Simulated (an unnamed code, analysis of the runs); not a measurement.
# Scatterers in a linear Li chain, part 2 of 2

Which defect blocks the current most, and in which spin?

unnamed code; DFT LDA, plane waves, PAW; relaxation of a chain's period (the session's first sound run).

So far, conductance of the junction (G₀): step 5 (transmission, 15 atoms, spin collinear, defect CN placed at …) 1.5e-4.

### 7. Relaxing the junction, 14 atoms

This step: DFT LDA, plane waves, PAW; relaxation of a junction in a chain, ends held (unnamed code).

System of this step: linear Li chain, H set into the chain. The cell holds 14 atoms: 13 Li and 1 H. Cell: a = 7.500 Å, b = 7.500 Å, c = 39.522 Å, α = 90.0°, β = 90.0°, γ = 90.0°. Regions: held atoms, 7 atoms (7 Li); free atoms, 7 atoms (6 Li and 1 H). Vacuum lies along a and b. The structure's axis is c.

7 atoms at the defect are free to relax, while 7 stay where the perfect chain has them, so that the ends still repeat as a lead.

File input.yaml:

```yaml
crystal:
  lattice:
    - [7.5, 0.0, 0.0]
    - [0.0, 7.5, 0.0]
    - [0.0, 0.0, 39.52164]
  atoms:
    - { symbol: Li, position: [0.5, 0.5, 0.0] }
    - { symbol: Li, position: [0.5, 0.5, 0.075677022] }
    - { symbol: Li, position: [0.5, 0.5, 0.151354043] }
    - { symbol: Li, position: [0.5, 0.5, 0.227031065] }
    - { symbol: Li, position: [0.5, 0.5, 0.302708086] }
    - { symbol: Li, position: [0.5, 0.5, 0.378385108] }
    - { symbol: Li, position: [0.5, 0.5, 0.454062129] }
    - { symbol: Li, position: [0.5, 0.5, 0.545937871] }
    - { symbol: Li, position: [0.5, 0.5, 0.621614892] }
    - { symbol: Li, position: [0.5, 0.5, 0.697291914] }
    - { symbol: Li, position: [0.5, 0.5, 0.772968935] }
    - { symbol: Li, position: [0.5, 0.5, 0.848645957] }
    - { symbol: Li, position: [0.5, 0.5, 0.924322978] }
    - { symbol: H, position: [0.5, 0.5, 0.492281697] }
kpoints:
  mp_grid: { grid: [1, 1, 2] }
scf:
  occupations: { method: fermi_dirac, width: 0.05 }
hamiltonian:
  xc: lda
relax:
  constraints: [{ sites: [0, 1, 2, 3, 10, 11, 12] }]
  f_tol: 0.03
  max_steps: 40
```

Command:

```sh
$ dft run input.yaml --threads 4 --pin off --max-ram 8192MiB --backend cpu --events-out ev --progress --plain --runs-dir out
```

Run time: 13 s. Hardware: 4 threads of Intel Xeon Platinum 8259CL at 2.50GHz (Skylake/Cascade Lake), shared host; peak memory 1.5 GiB; 44 s of CPU time.

Relaxation path:

```tsv
step	energy less that of the first step (eV)	largest force component (eV/Å)
1	0.0000	1.7255
2	-0.2877	0.7531
3	-0.3349	0.0149
4	-0.3349	0.0148
```

Forces are held to the 8 operations that the run works with; a distortion that breaks them can't arise in this run.

The atoms that moved most (Å):

```tsv
atom	dx	dy	dz	length
H14	0.000	0.000	0.280	0.280
Li8	0.000	0.000	-0.190	0.190
Li7	0.000	0.000	0.141	0.141
Li9	0.000	0.000	-0.084	0.084
Li6	0.000	0.000	0.050	0.050
Li10	0.000	0.000	-0.039	0.039
Li5	0.000	0.000	0.033	0.033
```

This step gave:

- energy at zero smearing: -2623.9230 eV

The largest force component on a free atom ends at 0.015 eV/Å, under the limit of 0.03. H ends nearest to Li at 1.65 Å and Li at 1.65 Å.

### 8. Transmission between the leads, 14 atoms, spin none, defect H set into the chain

This step: DFT LDA, plane waves, PAW; transmission of a junction in a chain (unnamed code).

The transmission is computed for this geometry, without spin, unlike the transmission run before.

File input.yaml:

```yaml
crystal:
  lattice:
    - [7.5, 0.0, 0.0]
    - [0.0, 7.5, 0.0]
    - [0.0, 0.0, 39.52164]
  atoms:
    - { symbol: Li, position: [0.5, 0.5, 0.0] }
    - { symbol: Li, position: [0.5, 0.5, 0.075677022] }
    - { symbol: Li, position: [0.5, 0.5, 0.151354043] }
    - { symbol: Li, position: [0.5, 0.5, 0.227031065] }
    - { symbol: Li, position: [0.5, 0.5, 0.3035459562] }
    - { symbol: Li, position: [0.5, 0.5, 0.3796571029] }
    - { symbol: Li, position: [0.5, 0.5, 0.4576232953] }
    - { symbol: Li, position: [0.5, 0.5, 0.5411392122] }
    - { symbol: Li, position: [0.5, 0.5, 0.6194990126] }
    - { symbol: Li, position: [0.5, 0.5, 0.6963168627] }
    - { symbol: Li, position: [0.5, 0.5, 0.772968935] }
    - { symbol: Li, position: [0.5, 0.5, 0.848645957] }
    - { symbol: Li, position: [0.5, 0.5, 0.924322978] }
    - { symbol: H, position: [0.5, 0.5, 0.4993602751] }
kpoints:
  mp_grid: { grid: [1, 1, 4] }
scf:
  occupations: { method: fermi_dirac, width: 0.05 }
hamiltonian:
  xc: lda
output:
  transmission:
    e_range: [-2, 2]
    de: 0.035
    kmesh: [1, 1]
    reduced_basis: true
    leads: [[12, 0]]
  dos: { projected: true, e_range: [-4, 3] }
  write_potential: true
  write_density: true
  volumetric_format: npy
```

Elapsed: 31 s, on 4 threads; peak memory 1.5 GiB.

This step gave:

```yaml
transmission_at_the_energy_nearest_the_fermi_level_one_spin: 9.22e-4
step_of_the_lead_s_hamiltonian: 48.5 meV
conductance_of_the_junction: 9.03e-4 G₀
```

Table of transmission, one spin by energy, zero at the Fermi level:

```tsv
energy (eV)	transmission, one spin
-2.000	0
-1.895	0
-1.790	0
-1.685	0
-1.615	0
-1.510	0
-1.405	0
-1.300	0
-1.195	0
-1.090	0
-0.985	0
-0.915	0
-0.810	0
-0.705	2.6e-4
-0.600	6.8e-4
-0.495	0.00101
-0.390	0.00105
-0.285	0.00102
-0.215	0.00105
-0.110	0.00106
-0.005	9.2e-4
0.100	6.9e-4
0.205	4.8e-4
0.310	3.3e-4
0.415	2.0e-4
0.485	1.4e-4
0.590	5.8e-5
0.695	1.3e-5
0.800	1.8e-7
0.905	1.8e-5
1.010	5.7e-5
1.115	9.1e-5
1.185	1.0e-4
1.290	8.2e-5
1.395	0
1.500	0
1.605	0
1.710	0
1.815	0.443
1.885	0.833
```

Open channels of the lead, one spin against energy, zero at the Fermi level:

```tsv
energy (eV)	open channels of the lead, one spin
-2.00	0
-1.90	0
-1.79	0
-1.69	0
-1.58	0
-1.48	0
-1.37	0
-1.23	0
-1.12	0
-1.02	0
-0.92	0
-0.81	0
-0.70	1
-0.60	1
-0.49	1
-0.39	1
-0.28	1
-0.18	1
-0.07	1
-0.01	1
0.07	1
0.17	1
0.28	1
0.38	1
0.48	1
0.59	1
0.69	1
0.80	1
0.91	1
1.01	1
1.11	1
1.22	1
1.36	0
1.47	0
1.57	0
1.68	0
1.78	2
1.89	2
1.99	2
```

Projected DOS an atom over height of the atomic layer and energy from the Fermi level. Layers: Li Li Li Li Li Li Li H Li Li Li Li Li Li (hydrogen named only where alone); broadened by a Gaussian of 0.15 eV, since few k-points sample the long cell.

Values in states/eV, 22 rows by 14 columns, each cell a mean:
```
0.11 0.09 0.06 0.05 0.07 0.13 0.16 0.02 0.16 0.13 0.07 0.05 0.06 0.09
0.34 0.34 0.28 0.16 0.10 0.26 0.43 0.06 0.43 0.26 0.10 0.15 0.28 0.34
0.30 0.37 0.55 0.53 0.16 0.15 0.57 0.08 0.58 0.16 0.16 0.53 0.55 0.37
0.60 0.45 0.33 0.73 0.56 0.06 0.63 0.09 0.63 0.06 0.57 0.73 0.33 0.46
0.41 0.65 0.52 0.37 0.93 0.14 0.61 0.09 0.61 0.14 0.94 0.37 0.52 0.65
0.72 0.43 0.76 0.37 0.81 0.47 0.55 0.08 0.55 0.47 0.81 0.37 0.76 0.43
0.72 0.81 0.59 1.02 0.40 1.14 0.52 0.08 0.53 1.17 0.41 1.01 0.60 0.80
1.04 1.00 1.06 0.99 0.83 1.69 0.40 0.07 0.41 1.72 0.86 0.99 1.05 1.00
1.39 1.46 1.45 1.34 1.70 1.50 0.22 0.04 0.22 1.46 1.69 1.36 1.45 1.46
0.65 0.66 0.67 0.67 0.63 0.37 0.05 0.01 0.04 0.35 0.60 0.67 0.68 0.66
0.04 0.04 0.04 0.04 0.03 0.02 0.00 0.00 0.00 0.01 0.03 0.04 0.04 0.04
0.00 0.00 0.00 0.00 0.00 0.00 0.00 0.00 0.00 0.00 0.00 0.00 0.00 0.00
0.00 0.00 0.00 0.00 0.00 0.00 0.00 0.00 0.00 0.00 0.00 0.00 0.00 0.00
0.00 0.00 0.00 0.00 0.00 0.00 0.00 0.00 0.00 0.00 0.00 0.00 0.00 0.00
0.00 0.00 0.00 0.00 0.00 0.00 0.00 0.00 0.00 0.00 0.00 0.00 0.00 0.00
0.00 0.00 0.00 0.00 0.00 0.00 0.00 0.00 0.00 0.00 0.00 0.00 0.00 0.00
0.00 0.00 0.00 0.00 0.00 0.00 0.00 0.00 0.00 0.00 0.00 0.00 0.00 0.00
0.00 0.00 0.00 0.00 0.00 0.00 0.05 0.41 0.05 0.00 0.00 0.00 0.00 0.00
0.00 0.00 0.00 0.00 0.00 0.00 0.41 3.12 0.41 0.00 0.00 0.00 0.00 0.00
0.00 0.00 0.00 0.00 0.00 0.00 0.33 2.50 0.33 0.00 0.00 0.00 0.00 0.00
0.00 0.00 0.00 0.00 0.00 0.00 0.03 0.20 0.03 0.00 0.00 0.00 0.00 0.00
0.00 0.00 0.00 0.00 0.00 0.00 0.00 0.00 0.00 0.00 0.00 0.00 0.00 0.00
```
Columns: height of the atomic layer (Å) from 0 to 36.5 (not evenly spaced); rows upwards: energy from the Fermi level (eV) from -3.98 to 1.47.

The conductance is 9.0e-4 G₀, with 1 channel a spin open in the lead. The lead's Hamiltonian steps by 48.5 meV, which the program calls too much for a lead. The largest term of the program's error estimate is 21 %.

### 9. Landauer integrals, 14 atoms

This step: Landauer integrals over the computed T(E), interpolated linearly between its energies (analysis of the runs above).

Numbers from this step:

```
conductance at 300 K, interpolated from T(E) : 9.03e-4 G₀
thermopower at 300 K                         : 15.19 μV/K
Lorenz number over L0                        : 0.9618
```

T(E) held rigid; rough near sharp steps of T(E). The conductance at 300 K by shift of the leads' level:

```tsv
shift of the leads' level (eV)	conductance at 300 K (G₀)
-0.800	2.3e-5
-0.750	1.1e-4
-0.700	2.9e-4
-0.650	5.0e-4
-0.550	8.4e-4
-0.500	9.6e-4
-0.450	0.00103
-0.400	0.00104
-0.350	0.00103
-0.300	0.00103
-0.200	0.00105
-0.150	0.00106
-0.100	0.00104
-0.050	9.9e-4
0.000	9.0e-4
0.050	8.0e-4
0.150	5.9e-4
0.200	5.0e-4
0.250	4.2e-4
0.300	3.4e-4
0.350	2.8e-4
0.400	2.2e-4
0.500	1.3e-4
0.550	8.7e-5
0.600	5.6e-5
0.650	3.2e-5
0.700	1.5e-5
0.900	1.9e-5
1.000	5.3e-5
1.050	7.0e-5
1.100	8.5e-5
1.150	9.5e-5
1.200	9.8e-5
1.250	8.9e-5
1.350	2.5e-5
1.550	8.1e-5
1.600	5.9e-4
1.650	0.00402
```

T(E) held rigid; rough near sharp steps of T(E). Table of thermopower at 300 K by shift of the leads' level:

```tsv
shift of the leads' level (eV)	thermopower at 300 K (μV/K)
-0.800	-308
-0.750	-183
-0.650	-56.4
-0.600	-36.3
-0.500	-14.8
-0.450	-5.69
-0.350	1.05
-0.300	-0.242
-0.200	-1.54
-0.150	0.865
-0.050	10.2
0.000	15.2
0.100	22.2
0.150	24.2
0.250	27.0
0.300	29.0
0.400	35.9
0.450	41.4
0.550	58.6
0.600	72.7
0.700	127
0.900	-101
1.000	-49.3
1.050	-33.7
1.150	-9.84
1.200	4.27
1.300	78.4
1.350	168
1.600	-635
1.650	-474
```

The two levels move by half the bias each and T(E) is held rigid. Table of current from the zero-bias T(E) by bias:

```tsv
bias (V)	current from the zero-bias T(E) (μA)
0.000	0
0.100	0.00697
0.200	0.0138
0.300	0.0204
0.400	0.0265
0.500	0.0324
0.600	0.0378
0.700	0.0430
0.800	0.0480
0.900	0.0528
1.000	0.0573
1.100	0.0612
1.200	0.0644
1.300	0.0668
1.400	0.0685
1.500	0.0692
1.600	0.0695
1.700	0.0695
1.800	0.0696
1.900	0.0697
2.000	0.0699
```

The thermopower is 15.2 μV/K. The Lorenz ratio is 0.96, where the Wiedemann-Franz law gives 1. Moving the level by up to 0.1 eV either way gives 5.1 to 22 μV/K.

### 10. What came out

| Quantity | Value |
| --- | --- |
| conductance of the perfect wire | 1.000 G₀ |
| conductance, CN placed at the side, top site | 1.5e-4 G₀ |
| thermopower, CN placed at the side, top site | -56.5 μV/K |
| conductance, H set into the chain | 9.0e-4 G₀ |
| thermopower, H set into the chain | 15.2 μV/K |

What this shows: The lowest conductance comes with CN placed at the side, top site (1.5e-4 G₀) and the highest with H set into the chain (9.0e-4 G₀). With H set into the chain, 0 % of the conductance of that run's own lead (1.000 G₀) is left, so it blocks most of the current. Transport is coherent and elastic here: the atoms are frozen, so scattering by vibrations plays no part. With CN placed at the side, top site the wire is cut, so that conductance is tunnelling through vacuum and no measure of the defect's scattering. In 2 runs the program finds the step of the lead's Hamiltonian too large, so longer leads may change the transmission. The box is narrow for bonds this long, so the chain feels its sideways images. One term of the program's error estimate for a conductance, of a junction or of the perfect wire, reaches 48 % in this session. The program marked the mesh across the current as unconverged: one point across may be too few, as where atoms come near their images or a face has no vacuum. The lead's cell of one atom keeps the chain straight and evenly spaced; a zigzag or dimerised form may lie lower. A relaxation stopped at its step or time limit before it met its force limit, and the later steps went on from its last geometry, which is not a minimum.

[Logs are printed without paths, hosts, clocks, repeated set-up lines and the standing remarks that a program may print on its own settings, such as how far it seeks lower states.]

[Hosts, paths, dates, database ids (printed as entryN), source tags and the programs' standing remarks are cut or masked in the printed files.]
